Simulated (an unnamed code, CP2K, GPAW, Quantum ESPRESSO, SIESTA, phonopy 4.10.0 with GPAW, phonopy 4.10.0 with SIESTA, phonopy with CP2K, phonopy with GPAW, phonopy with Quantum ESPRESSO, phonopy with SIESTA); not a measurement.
# ScB (Pm-3m): zone-centre modes from displaced atoms, part 2 of 3

Aim: the zone-centre modes of ScB (Pm-3m) from the forces on displaced atoms, in more than one program.

Quantum ESPRESSO 7.5; DFT LDA, scalar-relativistic, plane waves, JTH PAW pseudopotentials (first level; the others are named where they enter).

So far, highest optical zone-centre mode (no LO-TO term) (cm⁻¹): step 5 (force constants by phonopy, Quantum ESPRESSO LDA (own cell)) 361.

The structure was built from a prototype and need not be the compound's stable phase.

## (8) From forces to phonons, GPAW LDA (own cell)

Level of this step: DFT LDA, scalar-relativistic, plane waves, GPAW PAW setups (phonopy 4.10.0 with GPAW).

Input file phonons.py:

```python
import numpy as np
import phonopy

ph = phonopy.load('phonopy_disp.yaml', produce_fc=False, is_nac=False)
f = np.load('forces.npy')
ph.forces = f - f.mean(axis=1, keepdims=True)
ph.produce_force_constants()
ph.symmetrize_force_constants()
ph.run_qpoints([[0, 0, 0]])
print('THz', np.round(ph.qpoints.frequencies[0], 3))
ph.set_irreps([0, 0, 0], degeneracy_tolerance=0.05)
ph.show_irreps()
```

On the command line:

```console
$ python phonons.py
```

Output:

```text
THz [ 0.     0.     0.    10.825 10.825 10.825]

-------------------------------
  Irreducible representations
-------------------------------
q-point: [0. 0. 0.]
Point group: m-3m
Point group at q-point: m-3m

Original rotation matrices:

     1         2         3         4         5         6
 --------  --------  --------  --------  --------  --------
  1  0  0  -1  0  0   0 -1  0   0  1  0  -1  0  0   1  0  0
  0  1  0   0 -1  0   1  0  0  -1  0  0   0 -1  0   0  1  0
  0  0  1   0  0 -1   0  0  1   0  0 -1   0  0  1   0  0 -1

     7         8         9        10        11        12
 --------  --------  --------  --------  --------  --------
  0  1  0   0 -1  0   1  0  0  -1  0  0   0 -1  0   0  1  0
 -1  0  0   1  0  0   0 -1  0   0  1  0  -1  0  0   1  0  0
  0  0  1   0  0 -1   0  0 -1   0  0  1   0  0 -1   0  0  1

    13        14        15        16        17        18
 --------  --------  --------  --------  --------  --------
 -1  0  0   1  0  0   0  1  0   0 -1  0   0  0  1   0  0 -1
  0  1  0   0 -1  0   1  0  0  -1  0  0   1  0  0  -1  0  0
  0  0 -1   0  0  1   0  0 -1   0  0  1   0  1  0   0 -1  0

    19        20        21        22        23        24
 --------  --------  --------  --------  --------  --------
  0  0  1   0  0 -1   0  0  1   0  0 -1   0  0  1   0  0 -1
  0 -1  0   0  1  0  -1  0  0   1  0  0   0  1  0   0 -1  0
  1  0  0  -1  0  0   0 -1  0   0  1  0  -1  0  0   1  0  0

    25        26        27        28        29        30
 --------  --------  --------  --------  --------  --------
  0  0 -1   0  0  1   0  0 -1   0  0  1   0  0 -1   0  0  1
  1  0  0  -1  0  0   0 -1  0   0  1  0  -1  0  0   1  0  0
  0 -1  0   0  1  0  -1  0  0   1  0  0   0  1  0   0 -1  0

    31        32        33        34        35        36
 --------  --------  --------  --------  --------  --------
  0  0 -1   0  0  1   0  1  0   0 -1  0   1  0  0  -1  0  0
[...]
37        38        39        40        41        42
 --------  --------  --------  --------  --------  --------
[...]
43        44        45        46        47        48
 --------  --------  --------  --------  --------  --------
[...]
Transformation matrix:

 1.000  0.000  0.000
 0.000  1.000  0.000
 0.000  0.000  1.000

Rotation matrices after transformation matrix:

     E         i        C4        S4       C4^2       sgh
 --------  --------  --------  --------  --------  --------
[...]
C4        S4       C4^2       sgh       C2        sgd
 --------  --------  --------  --------  --------  --------
[...]
C4^2       sgh       C2        sgd       C3        S6
 --------  --------  --------  --------  --------  --------
[...]
C2        sgd       C3        S6        C4        S4
 --------  --------  --------  --------  --------  --------
[...]
C3        S6        C2        sgd       C3        S6
 --------  --------  --------  --------  --------  --------
[...]
C4        S4        C3        S6        C4        S4
 --------  --------  --------  --------  --------  --------
[...]
0  1  0   0 -1  0   0  0  1   0  0 -1   0  0  1   0  0 -1
  1  0  0  -1  0  0   1  0  0  -1  0  0   0 -1  0   0  1  0

    C3        S6        C2        sgd       C3        S6
 --------  --------  --------  --------  --------  --------
  0 -1  0   0  1  0  -1  0  0   1  0  0   0 -1  0   0  1  0
  0  0  1   0  0 -1   0  0  1   0  0 -1   0  0 -1   0  0  1
 -1  0  0   1  0  0   0  1  0   0 -1  0   1  0  0  -1  0  0

    C2        sgd       C3        S6        C4        S4
 --------  --------  --------  --------  --------  --------
 -1  0  0   1  0  0   0  1  0   0 -1  0   1  0  0  -1  0  0
  0  0 -1   0  0  1   0  0 -1   0  0  1   0  0 -1   0  0  1
  0 -1  0   0  1  0  -1  0  0   1  0  0   0  1  0   0 -1  0

Character table:

  1 (  -0.000): T1u
    ( 3,   0.0) ( 3, 180.0) ( 1,   0.0) ( 1, 180.0) ( 1, 180.0) ( 1,   0.0)
    ( 1,   0.0) ( 1, 180.0) ( 1, 180.0) ( 1,   0.0) ( 1, 180.0) ( 1,   0.0)
    ( 1, 180.0) ( 1,   0.0) ( 1, 180.0) ( 1,   0.0) ( 0,   0.0) ( 0,   0.0)
    ( 1, 180.0) ( 1,   0.0) ( 0,   0.0) ( 0,   0.0) ( 1,   0.0) ( 1, 180.0)
    ( 0,   0.0) ( 0,   0.0) ( 1, 180.0) ( 1,   0.0) ( 0,   0.0) ( 0,   0.0)
    ( 1,   0.0) ( 1, 180.0) ( 0,   0.0) ( 0,   0.0) ( 1,   0.0) ( 1, 180.0)
    ( 0,   0.0) ( 0,   0.0) ( 1, 180.0) ( 1,   0.0) ( 0,   0.0) ( 0,   0.0)
    ( 1, 180.0) ( 1,   0.0) ( 0,   0.0) ( 0,   0.0) ( 1,   0.0) ( 1, 180.0)

  4 (  10.825): T1u
    ( 3,   0.0) ( 3, 180.0) ( 1,   0.0) ( 1, 180.0) ( 1, 180.0) ( 1,   0.0)
    ( 1,   0.0) ( 1, 180.0) ( 1, 180.0) ( 1,   0.0) ( 1, 180.0) ( 1,   0.0)
    ( 1, 180.0) ( 1,   0.0) ( 1, 180.0) ( 1,   0.0) ( 0,   0.0) ( 0,   0.0)
    ( 1, 180.0) ( 1,   0.0) ( 0,   0.0) ( 0,   0.0) ( 1,   0.0) ( 1, 180.0)
    ( 0,   0.0) ( 0,   0.0) ( 1, 180.0) ( 1,   0.0) ( 0,   0.0) ( 0,   0.0)
    ( 1,   0.0) ( 1, 180.0) ( 0,   0.0) ( 0,   0.0) ( 1,   0.0) ( 1, 180.0)
    ( 0,   0.0) ( 0,   0.0) ( 1, 180.0) ( 1,   0.0) ( 0,   0.0) ( 0,   0.0)
    ( 1, 180.0) ( 1,   0.0) ( 0,   0.0) ( 0,   0.0) ( 1,   0.0) ( 1, 180.0)
```

Worked out from the results:

| Property | Result |
| --- | --- |
| highest optical zone-centre mode (no LO-TO term) | 361.1 cm⁻¹ |
| lowest optical zone-centre mode | 361.1 cm⁻¹ |

No LO-TO term; unit eigenvectors of the mass-weighted matrix. The modes at Γ (shares of kinetic energy by element, %):

```csv
mode,frequency (cm⁻¹),symmetry,Sc %,B %
1,0.0,T1u,81,19
2,0.0,T1u,81,19
3,0.0,T1u,81,19
4,361.1,T1u,19,81
5,361.1,T1u,19,81
6,361.1,T1u,19,81
```

The highest optical mode goes from 361.2 cm⁻¹ in the first level to 361.1 cm⁻¹, in a cell 0.2 % smaller.

## (9) The two compared: Quantum ESPRESSO LDA JTH PAW 40 (own cell) and GPAW LDA 650 (own cell)

Modes are matched by rank at each shared wavevector, so modes of unlike symmetry can be paired where their order differs.

Numbers from this step:

| Quantity | Value |
| --- | --- |
| root-mean-square difference | 0.17 cm⁻¹ |
| largest difference | 0.17 cm⁻¹ |

Mode numbers are those of the first run; the acoustic modes at Γ are left out. Frequencies side by side, by row:

```csv
q (reciprocal lattice),mode,Quantum ESPRESSO LDA JTH PAW 40 (own cell) (cm⁻¹),GPAW LDA 650 (own cell) (cm⁻¹)
0 0 0,4,361.2,361.1
0 0 0,5,361.2,361.1
0 0 0,6,361.2,361.1
```

The largest difference on the solved modes is 0.17 cm⁻¹, 0.047 % of the first level's highest frequency.

## (10) Displaced cells, SIESTA LDA DZP

Strictly confined atomic orbitals (DZP) keep the basis small; forces then carry an error of the basis and a ripple from the real-space grid.

This step: DFT LDA, numerical atomic orbitals (DZP), PseudoDojo norm-conserving pseudopotentials converted to PSML (SIESTA 5.4.2).

Input file forces.py:

```python
import os
import numpy as np
from ase.io import read, write
from ase.units import Rydberg
from ase.calculators.siesta import Siesta
from ase.calculators.siesta.parameters import Species
from glob import glob

def calculator(label):
    return Siesta(label='siesta', directory=label, command='mpirun -n 4 siesta < PREFIX.fdf > PREFIX.out', xc='PW92', basis_set='DZP',
                  energy_shift=0.005 * Rydberg, mesh_cutoff=800 * Rydberg, spin='non-polarized', pseudo_path=os.path.abspath('pseudo'), symlink_pseudos=True,
                  species=[Species(symbol=e, basis_set='DZP', pseudopotential=e + '.psml') for e in ['Sc', 'B']],
                  fdf_arguments={'kgrid.MonkhorstPack': ['14 0 0 0.0', '0 14 0 0.0', '0 0 14 0.0'], 'SCF.DM.Tolerance': 1e-6, 'MaxSCFIterations': 200, 'SCF.MustConverge': True,
                                 'ElectronicTemperature': '0.1 eV', 'SCF.Mixer.Weight': 0.2, 'SCF.Mixer.History': 8, 'Diag.ParallelOverK': True,
                                 'Grid.CellSampling': ['0.5 0.5 0.0', '0.5 0.0 0.5', '0.0 0.5 0.5']})

forces = []
for name in sorted(glob('POSCAR-*')):
    atoms = read(name, format='vasp')
    atoms.calc = calculator(name.replace('POSCAR', 'disp'))
    forces.append(atoms.get_forces())
    print(name, 'energy', round(atoms.get_potential_energy(), 6), 'eV  largest force', round(float(abs(forces[-1]).max()), 5), 'eV/A', flush=True)
np.save('forces.npy', np.array(forces))
```

Input file POSCAR:

```
Sc B 
 1.0000000000000000
     2.9042186999999990    0.0000000000000000    0.0000000000000000
     0.0000000000000000    2.9042186999999990    0.0000000000000000
     0.0000000000000000    0.0000000000000000    2.9042186999999990
 Sc  B  
   1   1
Direct
  0.5000000000000000  0.5000000000000000  0.5000000000000000
  0.0000000000000000  0.0000000000000000  0.0000000000000000
```

Input file displace.py:

```python
import phonopy
from phonopy.interface.calculator import read_crystal_structure, write_supercells_with_displacements

cell, info = read_crystal_structure('POSCAR', interface_mode='vasp')
ph = phonopy.Phonopy(cell, supercell_matrix=[1, 1, 1], primitive_matrix='P')
ph.generate_displacements(distance=0.01)
write_supercells_with_displacements('vasp', ph.supercell, ph.supercells_with_displacements)
ph.save('phonopy_disp.yaml')
print(len(ph.supercells_with_displacements), 'displaced supercells of', len(ph.supercell), 'atoms')
```

On the command line:

```console
$ python displace.py
$ python forces.py
```

Output:

```text
POSCAR-001 energy -1396.153606 eV  largest force 0.03934 eV/A
POSCAR-002 energy -1396.153601 eV  largest force 0.03941 eV/A
```

Numbers from this step:

* net force left over, by displaced cell: 1.70e-4, 2.30e-4 eV/Å

The largest force component is 0.039 eV/Å.

## (11) Force constants by phonopy, SIESTA LDA DZP

phonons.py is that of step 8.

On the command line:

```console
$ python phonons.py
```

Output:

```text
THz [ 0.     0.     0.    10.495 10.495 10.495]

-------------------------------
  Irreducible representations
-------------------------------
q-point: [0. 0. 0.]
Point group: m-3m
Point group at q-point: m-3m

Original rotation matrices:

     1         2         3         4         5         6
 --------  --------  --------  --------  --------  --------
  1  0  0  -1  0  0   0 -1  0   0  1  0  -1  0  0   1  0  0
  0  1  0   0 -1  0   1  0  0  -1  0  0   0 -1  0   0  1  0
  0  0  1   0  0 -1   0  0  1   0  0 -1   0  0  1   0  0 -1

     7         8         9        10        11        12
 --------  --------  --------  --------  --------  --------
[...]
13        14        15        16        17        18
 --------  --------  --------  --------  --------  --------
[...]
37        38        39        40        41        42
[...]
43        44        45        46        47        48
[...]
Transformation matrix:

 1.000  0.000  0.000
 0.000  1.000  0.000
 0.000  0.000  1.000

[...]
C4        S4       C4^2       sgh       C2        sgd
[...]
C4^2       sgh       C2        sgd       C3        S6
[...]
C2        sgd       C3        S6        C4        S4
[...]
C3        S6        C2        sgd       C3        S6
[...]
C4        S4        C3        S6        C4        S4
[...]
C3        S6        C2        sgd       C3        S6
 --------  --------  --------  --------  --------  --------
[...]
C2        sgd       C3        S6        C4        S4
 --------  --------  --------  --------  --------  --------
[...]
0  0 -1   0  0  1   0  0 -1   0  0  1   0  0 -1   0  0  1
  0 -1  0   0  1  0  -1  0  0   1  0  0   0  1  0   0 -1  0

Character table:

  1 (  -0.000): T1u
    ( 3,   0.0) ( 3, 180.0) ( 1,   0.0) ( 1, 180.0) ( 1, 180.0) ( 1,   0.0)
    ( 1,   0.0) ( 1, 180.0) ( 1, 180.0) ( 1,   0.0) ( 1, 180.0) ( 1,   0.0)
    ( 1, 180.0) ( 1,   0.0) ( 1, 180.0) ( 1,   0.0) ( 0,   0.0) ( 0,   0.0)
[...]
4 (  10.495): T1u
[...]
( 0,   0.0) ( 0,   0.0) ( 1, 180.0) ( 1,   0.0) ( 0,   0.0) ( 0,   0.0)
    ( 1, 180.0) ( 1,   0.0) ( 0,   0.0) ( 0,   0.0) ( 1,   0.0) ( 1, 180.0)
```

Numbers from this step:

- highest optical zone-centre mode (no LO-TO term): 350.1 cm⁻¹
- lowest optical zone-centre mode: 350.1 cm⁻¹

No LO-TO term; unit eigenvectors of the mass-weighted matrix. The modes at Γ (shares of kinetic energy by element, %):

```csv
mode,frequency (cm⁻¹),symmetry,Sc %,B %
1,0.0,T1u,81,19
2,0.0,T1u,81,19
3,0.0,T1u,81,19
4,350.1,T1u,19,81
5,350.1,T1u,19,81
6,350.1,T1u,19,81
```

The highest optical mode goes from 361 cm⁻¹ in the first level to 350 cm⁻¹ in the same cell.

## (12) Side by side: Quantum ESPRESSO LDA JTH PAW 40 (own cell) and SIESTA LDA DZP

Numbers from this step:

- root-mean-square difference: 11.17 cm⁻¹
- largest difference: 11.17 cm⁻¹

Optical modes, paired by symmetry label. Frequencies side by side, by row:

```csv
q (reciprocal lattice),mode,Quantum ESPRESSO LDA JTH PAW 40 (own cell) (cm⁻¹),SIESTA LDA DZP (cm⁻¹)
0 0 0,4,361.2,350.1
0 0 0,5,361.2,350.1
0 0 0,6,361.2,350.1
```

The largest difference on the solved modes is 11.2 cm⁻¹, 3.1 % of the first level's highest frequency, on a mode that goes from 361 to 350 cm⁻¹.

## (13) Displaced cells, GPAW LDA dzp

Atomic orbitals (dzp) on a grid make a smaller and less complete basis than plane waves.

This step: DFT LDA, scalar-relativistic, numerical atomic orbitals (dzp), GPAW PAW setups (GPAW 26.7.0).

Input file forces.py:

```python
import os
import numpy as np
from ase.io import read, write
from gpaw import GPAW, FermiDirac
from glob import glob
from ase.parallel import parprint, world

def calculator(label):
    return GPAW(mode='lcao', basis='dzp', h=0.14, xc='LDA', kpts={'size': (14, 14, 14), 'gamma': True},
                occupations=FermiDirac(0.1), convergence={'density': 1e-7}, maxiter=200, txt=label + '.txt')

forces = []
for name in sorted(glob('POSCAR-*')):
    atoms = read(name, format='vasp')
    atoms.calc = calculator(name.replace('POSCAR', 'disp'))
    forces.append(atoms.get_forces())
    parprint(name, 'energy', round(atoms.get_potential_energy(), 6), 'eV  largest force', round(float(abs(forces[-1]).max()), 5), 'eV/A', flush=True)
if world.rank == 0:
    np.save('forces.npy', np.array(forces))
```

POSCAR is that of step 10.

displace.py is that of step 10.

On the command line:

```console
$ python displace.py
$ mpirun -n 4 gpaw python forces.py
```

Output:

```text

```

The run was cut off at its time limit.

The time allotted to this level ran out, so this level gives no phonons.

(Part 2 of 3 ends here.)

[Host names and launcher messages were left out of these logs when they were recorded.]

[Logs are printed without paths, hosts, clocks, repeated set-up lines and the standing remarks that a program may print on its own settings, such as how far it seeks lower states.]

[Hosts, paths, dates, database ids (printed as entryN), source tags and the programs' standing remarks are cut or masked in the printed files.]
